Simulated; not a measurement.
## Relaxing Ge(100) slab, H on both faces (128 atoms)

Aim: bring Ge(100) slab, H on both faces (128 atoms) to a nearby minimum of the energy and see what moves.

Calculated with an electronic-structure code; Kohn-Sham DFT, PBE, PAW (set soft_2), plane waves.

This is a report of a sequence of runs, with most program output left out.

**1. The starting structure**

The cell holds 128 atoms: 64 Ge and 64 H. Cell: a = 16.003 Å, b = 16.003 Å, c = 18.010 Å, α = 90.0°, β = 90.0°, γ = 90.0°. It derives from Ge (diamond-structure). Diamond-structure Ge (a = 5.658 Å), (100) slab of 4 atomic planes, 4 x 4 surface cells, H on the broken bonds of both faces, 12 Å of vacuum; displaced by a Gaussian of 0.02 Å. Regions: slab, 64 atoms (64 Ge); hydrogen, 64 atoms (64 H). Vacuum lies along c.

Before any run, some limits are plain. Only the Γ point is sampled, in a cell whose shortest periodic width is 16 Å.

**2. Single point at the start**

A single point comes first, to see the forces before anything moves.

Contents of input.yaml:

```yaml
crystal:
  lattice:
    - [16.00324, 0.0, 0.0]
    - [0.0, 16.00324, 0.0]
    - [0.0, 0.0, 18.01019]
  atoms:
    - { symbol: Ge, position: [0.12522, 0.12382, 0.38209] }
    - { symbol: Ge, position: [0.00048, 0.12746, 0.46122] }
    - { symbol: Ge, position: [0.00148, 0.24953, 0.541] }
    - { symbol: Ge, position: [0.12959, 0.99861, 0.61756] }
    - { symbol: Ge, position: [0.12529, 0.37449, 0.37989] }
    - { symbol: Ge, position: [0.00097, 0.37698, 0.46183] }
    - { symbol: Ge, position: [0.00285, 0.49898, 0.54022] }
    - { symbol: Ge, position: [0.12498, 0.24941, 0.61761] }
    - { symbol: Ge, position: [0.12683, 0.62878, 0.38097] }
    - { symbol: Ge, position: [0.00119, 0.62524, 0.46007] }
    - { symbol: Ge, position: [0.0022, 0.75118, 0.53983] }
    - { symbol: Ge, position: [0.12543, 0.50172, 0.61901] }
    - { symbol: Ge, position: [0.12894, 0.87447, 0.38168] }
    - { symbol: Ge, position: [0.00351, 0.87389, 0.46104] }
    - { symbol: Ge, position: [0.00377, 0.99967, 0.53923] }
    - { symbol: Ge, position: [0.12746, 0.74974, 0.61532] }
    - { symbol: Ge, position: [0.37485, 0.12477, 0.38125] }
    - { symbol: Ge, position: [0.25094, 0.12637, 0.46035] }
    - { symbol: Ge, position: [0.25133, 0.24767, 0.53833] }
    - { symbol: Ge, position: [0.3775, 0.99946, 0.61949] }
    - { symbol: Ge, position: [0.37701, 0.37659, 0.38324] }
    - { symbol: Ge, position: [0.25116, 0.37192, 0.4595] }
    - { symbol: Ge, position: [0.25275, 0.4996, 0.53925] }
    - { symbol: Ge, position: [0.37636, 0.25186, 0.61921] }
    - { symbol: Ge, position: [0.3766, 0.62517, 0.38234] }
    - { symbol: Ge, position: [0.25136, 0.62489, 0.46126] }
    - { symbol: Ge, position: [0.25349, 0.74772, 0.53852] }
    - { symbol: Ge, position: [0.37753, 0.49698, 0.61764] }
    - { symbol: Ge, position: [0.37778, 0.873, 0.38284] }
    - { symbol: Ge, position: [0.2534, 0.87692, 0.46222] }
    - { symbol: Ge, position: [0.25182, 0.9973, 0.5385] }
    - { symbol: Ge, position: [0.3754, 0.75014, 0.61754] }
    [... 90 atom lines left out ...]
    - { symbol: H, position: [0.87825, 0.57732, 0.66702] }
    - { symbol: H, position: [0.87732, 0.42247, 0.6671] }
    - { symbol: H, position: [0.87432, 0.79756, 0.33252] }
    - { symbol: H, position: [0.87865, 0.95184, 0.33332] }
    - { symbol: H, position: [0.87873, 0.67175, 0.66718] }
    - { symbol: H, position: [0.87566, 0.82915, 0.66488] }
kpoints:
  mp_grid: { grid: [1, 1, 1] }
hamiltonian:
  xc: pbe
scf:
  occupations: { method: fixed }
output:
  forces: true
  populations: intrinsic
  dos:
    method: { smearing: { sigma: 0.15 } }
    de: 0.1
    projected:
      site_lists:
        Ge: [Ge]
        H: [H]
        slab: [0, 1, 2, 3, 4, 5, 6, 7, 8, 9, 10, 11, 12, 13, 14, 15, 16, 17, 18, 19, 20, 21, 22, 23, 24, 25, 26, 27, 28, 29, 30, 31, 32, 33, 34, 35, 36, 37, 38, 39, 40, 41, 42, 43, 44, 45, 46, 47, 48, 49, 50, 51, 52, 53, 54, 55, 56, 57, 58, 59, 60, 61, 62, 63]
        hydrogen: [64, 65, 66, 67, 68, 69, 70, 71, 72, 73, 74, 75, 76, 77, 78, 79, 80, 81, 82, 83, 84, 85, 86, 87, 88, 89, 90, 91, 92, 93, 94, 95, 96, 97, 98, 99, 100, 101, 102, 103, 104, 105, 106, 107, 108, 109, 110, 111, 112, 113, 114, 115, 116, 117, 118, 119, 120, 121, 122, 123, 124, 125, 126, 127]
  eigenvalues: true
```

Command:

```bash
> dft run input.yaml --threads 8 --pin off --max-ram 15872MiB --backend cpu --events-out ev --progress --plain --runs-dir out
```

Run time: 65 s. Hardware: 8 threads of Arm Neoverse V2, shared host; peak memory 6.3 GiB.

Numbers from this run:

* free energy: -275870.6029 eV
* free energy per atom: -2155.2391 eV/atom
* SCF cycles: 10
* r.m.s. force component: 0.3908 eV/Å
* longest force: 1.815 eV/Å
* Fermi energy: -0.5943 eV
* gap (highest filled to lowest empty level): 1.763 eV

The r.m.s. force component of 0.39 eV/Å sets the starting point.

Length of the force by element:

| element | coordination | atoms | mean length of the force (eV/Å) | spread | least | most |
| --- | --- | --- | --- | --- | --- | --- |
| Ge | all | 64 | 0.715 | 0.375 | 0.165 | 1.81 |
| H | all | 64 | 0.442 | 0.264 | 0.0944 | 1.25 |

**3. Relaxation**

The atoms are relaxed in the fixed cell, aiming at the force tolerance of the input.

input.yaml, the sections that differ from step 2:

```yaml
output:
  forces: true
relax:
  f_tol: 0.05
  max_steps: 118
# crystal, kpoints, hamiltonian, scf: as in step 2
```

Run time: 9.8 min. Hardware: 8 threads; peak memory 5.8 GiB; 76 min of CPU time.

Step by step (22 of 23):

| step | energy less that of the first step (eV) | largest force component (eV/Å) |
| --- | --- | --- |
| 1 | 0.0000 | 1.6032 |
| 2 | -1.1265 | 0.4538 |
| 3 | -1.5000 | 0.0374 |
| 4 | -1.5000 | 0.0375 |
| 5 | -1.5037 | 0.0246 |
| 6 | -1.5066 | 0.0254 |
| 7 | -1.5149 | 0.0484 |
| 8 | -1.5643 | 0.2101 |
| 9 | -1.6554 | 0.4384 |
| 10 | -1.7650 | 0.6392 |
| 11 | -2.1267 | 0.6623 |
| 13 | -2.6626 | 0.5122 |
| 14 | -2.9222 | 0.0735 |
| 15 | -3.0282 | 0.3224 |
| 16 | -3.0824 | 0.4712 |
| 17 | -3.1751 | 0.4259 |
| 18 | -3.3328 | 0.4195 |
| 19 | -3.4088 | 0.4533 |
| 20 | -3.5022 | 0.5031 |
| 21 | -3.5866 | 0.2873 |
| 22 | -3.6929 | 0.0243 |
| 23 | -3.6929 | 0.0243 |

The atoms that moved most (Å):

| atom | dx | dy | dz | length |
| --- | --- | --- | --- | --- |
| H125 | 0.358 | -0.527 | 0.934 | 1.130 |
| H110 | -0.081 | 0.372 | 1.025 | 1.093 |
| H93 | -0.155 | 0.168 | 0.988 | 1.014 |
| H123 | -0.243 | 0.522 | -0.833 | 1.012 |
| H108 | 0.044 | 0.304 | -0.919 | 0.969 |
| H124 | 0.260 | 0.857 | 0.271 | 0.936 |
| H126 | -0.140 | -0.886 | -0.264 | 0.935 |
| H103 | -0.166 | 0.374 | -0.805 | 0.903 |

The relaxation changed the energy by -28.9 meV/atom, and atoms moved by 0.58 Å r.m.s., 1.1 Å at most.

**4. Structure statistics after relaxation**

Bonds before and after, by the cutoffs listed below:

| pair | bonds before | bonds after | mean before (Å) | mean after (Å) | spread before (Å) | spread after (Å) |
| --- | --- | --- | --- | --- | --- | --- |
| Ge-Ge | 96 | 96 | 2.451 | 2.459 | 0.029 | 0.009 |
| Ge-H | 64 | 64 | 1.526 | 1.545 | 0.029 | 0.002 |

Normalised to the volume that the atoms fill. Pair distribution functions g(r), in bins of 0.2 Å:

| r (Å) | total | Ge-Ge | Ge-H | H-H |
| --- | --- | --- | --- | --- |
| 1.50 | 3.13 | 0.00 | 6.25 | 0.00 |
| 1.70 | 0.00 | 0.00 | 0.00 | 0.00 |
| 1.90 | 0.18 | 0.00 | 0.00 | 0.71 |
| 2.10 | 0.49 | 0.00 | 0.00 | 1.94 |
| 2.30 | 0.20 | 0.00 | 0.08 | 0.64 |
| 2.50 | 2.65 | 7.20 | 0.51 | 2.38 |
| 2.70 | 0.11 | 0.00 | 0.23 | 0.00 |
| 2.90 | 0.11 | 0.00 | 0.21 | 0.00 |
| 3.10 | 0.59 | 0.00 | 1.19 | 0.00 |
| 3.30 | 0.89 | 0.00 | 1.61 | 0.33 |
| 3.50 | 0.80 | 0.00 | 1.47 | 0.26 |
| 3.70 | 0.77 | 1.15 | 0.84 | 0.26 |
| 3.90 | 1.06 | 2.13 | 0.50 | 1.09 |
| 4.10 | 1.61 | 3.54 | 0.52 | 1.88 |
| 4.30 | 1.04 | 1.81 | 0.88 | 0.57 |
| 4.50 | 0.73 | 0.87 | 0.68 | 0.67 |
| 4.70 | 0.74 | 0.89 | 0.73 | 0.62 |
| 4.90 | 0.76 | 0.78 | 0.63 | 1.01 |
| 5.10 | 0.85 | 0.91 | 1.03 | 0.43 |
| 5.30 | 0.66 | 0.29 | 1.10 | 0.15 |
| 5.50 | 0.70 | 0.51 | 0.90 | 0.49 |
| 5.70 | 0.55 | 0.38 | 0.59 | 0.63 |
| 5.90 | 0.50 | 0.47 | 0.42 | 0.67 |
| 6.10 | 0.78 | 1.41 | 0.67 | 0.36 |
| 6.30 | 0.57 | 0.71 | 0.57 | 0.41 |
| 6.50 | 0.69 | 0.46 | 0.80 | 0.71 |
| 6.70 | 0.61 | 0.40 | 0.77 | 0.50 |
| 6.90 | 0.81 | 0.95 | 0.87 | 0.56 |

Bonds by pair of elements; cutoffs follow the first minimum of g(r), held within bounds set by covalent radii, and pairs that aren't listed don't count as bonded:

| pair A-B | cutoff (Å) | bonds | mean length (Å) | spread (Å) | shortest (Å) | B about A | A about B |
| --- | --- | --- | --- | --- | --- | --- | --- |
| Ge-Ge | 2.88 | 96 | 2.46 | 0.009 | 2.44 | 3 | 3 |
| Ge-H | 1.89 | 64 | 1.54 | 0.002 | 1.54 | 1 | 1 |

How many atoms have how many bonded neighbours:

| element | mean | 1 | 4 |
| --- | --- | --- | --- |
| Ge | 4 | 0 | 64 |
| H | 1 | 64 | 0 |

Bond angles, per cent of each kind in bins of 5°:

| angle (°) | Ge-Ge-Ge | Ge-Ge-H | H-Ge-H |
| --- | --- | --- | --- |
| 90–95 | 0.4 | 0.0 | 0.0 |
| 95–100 | 12.9 | 0.8 | 0.0 |
| 100–105 | 12.1 | 28.1 | 0.0 |
| 105–110 | 23.7 | 19.5 | 100.0 |
| 110–115 | 30.8 | 25.8 | 0.0 |
| 115–120 | 11.6 | 25.8 | 0.0 |
| 120–125 | 8.5 | 0.0 | 0.0 |

Bond angles (no mean is given where the spread exceeds 20°):

| angle | count | mean (°) | spread (°) |
| --- | --- | --- | --- |
| Ge-Ge-Ge | 224 | 109 | 6.9 |
| Ge-Ge-H | 128 | 110 | 5.7 |
| H-Ge-H | 32 | 106 | 0.1 |

Counting bonds as in the table, all Ge atoms have 4 and all H atoms have 1 bonded neighbour. The Ge-Ge-Ge angle averages 109° with a spread of 7°.

**5. Single point at the relaxed geometry**

One more single point at the end of the walk gives the fuller output and checks the residual forces.

Contents of input.yaml:

```yaml
crystal:
  lattice:
    - [16.00324, 0.0, 0.0]
    - [0.0, 16.00324, 0.0]
    - [0.0, 0.0, 18.01019]
  atoms:
    - { symbol: Ge, position: [0.12132, 0.1128, 0.38231] }
    - { symbol: Ge, position: [0.99902, 0.14456, 0.45939] }
    - { symbol: Ge, position: [0.00173, 0.27472, 0.53242] }
    - { symbol: Ge, position: [0.12189, 0.98954, 0.62348] }
    - { symbol: Ge, position: [0.13098, 0.36627, 0.37267] }
    - { symbol: Ge, position: [0.00571, 0.39532, 0.44701] }
    - { symbol: Ge, position: [0.01042, 0.51749, 0.53041] }
    - { symbol: Ge, position: [0.12074, 0.239, 0.61194] }
    - { symbol: Ge, position: [0.13361, 0.62034, 0.37919] }
    - { symbol: Ge, position: [0.01123, 0.64849, 0.45783] }
    - { symbol: Ge, position: [0.0095, 0.76888, 0.54481] }
    - { symbol: Ge, position: [0.1304, 0.4875, 0.61081] }
    - { symbol: Ge, position: [0.12514, 0.8659, 0.38771] }
    - { symbol: Ge, position: [0.00465, 0.89741, 0.46775] }
    - { symbol: Ge, position: [0.00073, 0.02451, 0.54612] }
    - { symbol: Ge, position: [0.13287, 0.73938, 0.62213] }
    - { symbol: Ge, position: [0.36935, 0.11211, 0.38701] }
    - { symbol: Ge, position: [0.24351, 0.08131, 0.46026] }
    - { symbol: Ge, position: [0.24547, 0.20975, 0.53651] }
    - { symbol: Ge, position: [0.36906, 0.992, 0.61715] }
    - { symbol: Ge, position: [0.37551, 0.36379, 0.3797] }
    - { symbol: Ge, position: [0.25015, 0.33294, 0.4533] }
    - { symbol: Ge, position: [0.2533, 0.45737, 0.53449] }
    - { symbol: Ge, position: [0.37069, 0.24361, 0.60942] }
    - { symbol: Ge, position: [0.38039, 0.61886, 0.38493] }
    - { symbol: Ge, position: [0.25437, 0.58455, 0.45679] }
    - { symbol: Ge, position: [0.25232, 0.70545, 0.54237] }
    - { symbol: Ge, position: [0.37853, 0.49014, 0.60787] }
    - { symbol: Ge, position: [0.37416, 0.86722, 0.39429] }
    - { symbol: Ge, position: [0.24748, 0.83246, 0.46461] }
    - { symbol: Ge, position: [0.24378, 0.95838, 0.54446] }
    - { symbol: Ge, position: [0.37712, 0.73834, 0.61619] }
    [... 90 atom lines left out ...]
    - { symbol: H, position: [0.86306, 0.60992, 0.62077] }
    - { symbol: H, position: [0.89359, 0.47604, 0.68217] }
    - { symbol: H, position: [0.89666, 0.76462, 0.38436] }
    - { symbol: H, position: [0.86989, 0.89646, 0.31865] }
    - { symbol: H, position: [0.89538, 0.7118, 0.69346] }
    - { symbol: H, position: [0.8661, 0.85429, 0.64915] }
kpoints:
  mp_grid: { grid: [1, 1, 1] }
hamiltonian:
  xc: pbe
scf:
  occupations: { method: fixed }
output:
  forces: true
  populations: true
  dos:
    method: { smearing: { sigma: 0.1 } }
    de: 0.1
    projected:
      site_lists:
        Ge: [Ge]
        H: [H]
        slab: [0, 1, 2, 3, 4, 5, 6, 7, 8, 9, 10, 11, 12, 13, 14, 15, 16, 17, 18, 19, 20, 21, 22, 23, 24, 25, 26, 27, 28, 29, 30, 31, 32, 33, 34, 35, 36, 37, 38, 39, 40, 41, 42, 43, 44, 45, 46, 47, 48, 49, 50, 51, 52, 53, 54, 55, 56, 57, 58, 59, 60, 61, 62, 63]
        hydrogen: [64, 65, 66, 67, 68, 69, 70, 71, 72, 73, 74, 75, 76, 77, 78, 79, 80, 81, 82, 83, 84, 85, 86, 87, 88, 89, 90, 91, 92, 93, 94, 95, 96, 97, 98, 99, 100, 101, 102, 103, 104, 105, 106, 107, 108, 109, 110, 111, 112, 113, 114, 115, 116, 117, 118, 119, 120, 121, 122, 123, 124, 125, 126, 127]
  eigenvalues: true
  write_density: true
  write_potential: true
  volumetric_format: npy
  elf: true
```

Elapsed: 65 s, on 8 threads; peak memory 6.3 GiB.

The program notes that the exchange-correlation potential is rough where the density is thin.

The run gave:

```
free energy                                      : -275874.2958 eV
free energy per atom                             : -2155.2679 eV/atom
SCF cycles                                       : 10
r.m.s. force component                           : 0.00693 eV/Å
longest force                                    : 0.02776 eV/Å
Fermi energy                                     : -0.7601 eV
gap (highest filled to lowest empty level) : 1.989 eV
potential in mid-vacuum, over the Fermi level    : 5.004 eV
potential 4.5 Å over the upper face              : 5.004 eV
potential 4.5 Å under the lower face             : 5.004 eV
spilling of the projection                       : 0.003079
```

Löwdin charges by element (they lack the spilled electrons, 0.023 e an atom on average):

| element | coordination | atoms | mean charge (e) | spread | least | most |
| --- | --- | --- | --- | --- | --- | --- |
| Ge | all | 64 | 0.0893 | 0.0804 | -0.0013 | 0.174 |
| H | all | 64 | -0.0431 | 0.0162 | -0.0736 | -0.025 |

By region:

| region | atoms | mean length of the force (eV/Å) |
| --- | --- | --- |
| slab | 64 | 0.012 |
| hydrogen | 64 | 0.01 |

States in the cell by windows of 1 eV, zero at the Fermi level; the larger projections on atomic orbitals stand beside the total:

| from (eV) | to (eV) | total | slab | Ge p | Ge s | H s | hydrogen |
| --- | --- | --- | --- | --- | --- | --- | --- |
| -10 | -9 | 36.7 | 31.1 | 6.6 | 24.5 | 5.4 | 5.4 |
| -9 | -8 | 16.7 | 12.5 | 2.8 | 9.7 | 4.0 | 4.0 |
| -8 | -7 | 18.7 | 15.1 | 4.8 | 10.2 | 3.4 | 3.4 |
| -7 | -6 | 17.6 | 15.4 | 6.6 | 8.8 | 2.1 | 2.1 |
| -6 | -5 | 16.1 | 13.2 | 6.3 | 6.9 | 2.7 | 2.7 |
| -5 | -4 | 19.8 | 10.9 | 9.6 | 1.3 | 8.6 | 8.6 |
| -4 | -3 | 42.6 | 26.1 | 24.1 | 1.9 | 16.0 | 16.0 |
| -3 | -2 | 49.2 | 37.9 | 36.4 | 1.4 | 10.9 | 10.9 |
| -2 | -1 | 61.0 | 50.7 | 49.0 | 1.6 | 9.9 | 9.9 |
| -1 | 0 | 20.6 | 18.9 | 18.5 | 0.3 | 1.6 | 1.6 |
| 0 | 1 | 0.8 | 0.8 | 0.8 | 0.0 | 0.0 | 0.0 |
| 1 | 2 | 4.1 | 3.8 | 2.1 | 1.7 | 0.2 | 0.2 |
| 2 | 3 | 33.5 | 28.3 | 17.5 | 10.7 | 3.0 | 3.0 |
| 3 | 4 | 59.3 | 43.8 | 32.1 | 11.6 | 8.6 | 8.6 |
| 4 | 5 | 53.7 | 31.1 | 26.9 | 4.1 | 6.9 | 6.9 |

With fixed occupations the program's Fermi level is the highest filled level; weight inside the gap is the broadening of levels at its edges.

Between -24 and -10 eV lie 660 more states.

The levels nearest the highest filled one (over half full), pooled over k-points and spins:

| level less the highest filled one (eV) | occupation |
| --- | --- |
| -0.493 | 2 |
| -0.484 | 2 |
| -0.407 | 2 |
| -0.133 | 2 |
| -0.127 | 2 |
| 0 | 2 |
| 1.99 | 0 |
| 2.03 | 0 |
| 2.05 | 0 |
| 2.09 | 0 |
| 2.10 | 0 |
| 2.11 | 0 |

Planar average of the electrostatic potential energy along the normal, with the Fermi level as zero, after a running mean with a triangular window 4 Å wide at its base:

| height (Å) | potential energy (eV) |
| --- | --- |
| 0.0 | 5.00 |
| 0.6 | 5.00 |
| 1.0 | 5.00 |
| 1.6 | 5.00 |
| 2.0 | 5.00 |
| 2.6 | 5.00 |
| 3.0 | 4.99 |
| 3.6 | 4.90 |
| 4.0 | 4.71 |
| 4.6 | 4.14 |
| 5.0 | 3.34 |
| 5.6 | 1.83 |
| 6.2 | 0.07 |
| 6.6 | -1.22 |
| 7.2 | -2.44 |
| 7.6 | -2.95 |
| 8.2 | -3.26 |
| 8.6 | -3.25 |
| 9.2 | -3.23 |
| 9.7 | -3.27 |
| 10.2 | -3.06 |
| 10.7 | -2.63 |
| 11.2 | -1.59 |
| 11.7 | -0.38 |
| 12.2 | 1.42 |
| 12.8 | 3.01 |
| 13.3 | 3.91 |
| 13.8 | 4.62 |
| 14.3 | 4.85 |
| 14.8 | 4.98 |
| 15.3 | 5.00 |
| 15.8 | 5.00 |
| 16.3 | 5.00 |
| 16.9 | 5.00 |
| 17.3 | 5.00 |
| 17.9 | 5.00 |

[end of part 1 of 2]

[Logs are printed without paths, hosts, clocks, repeated set-up lines and the standing remarks that a program may print on its own settings, such as how far it seeks lower states.]

[Hosts, paths, dates, database ids (printed as entryN), source tags and the programs' standing remarks are cut or masked in the printed files.]
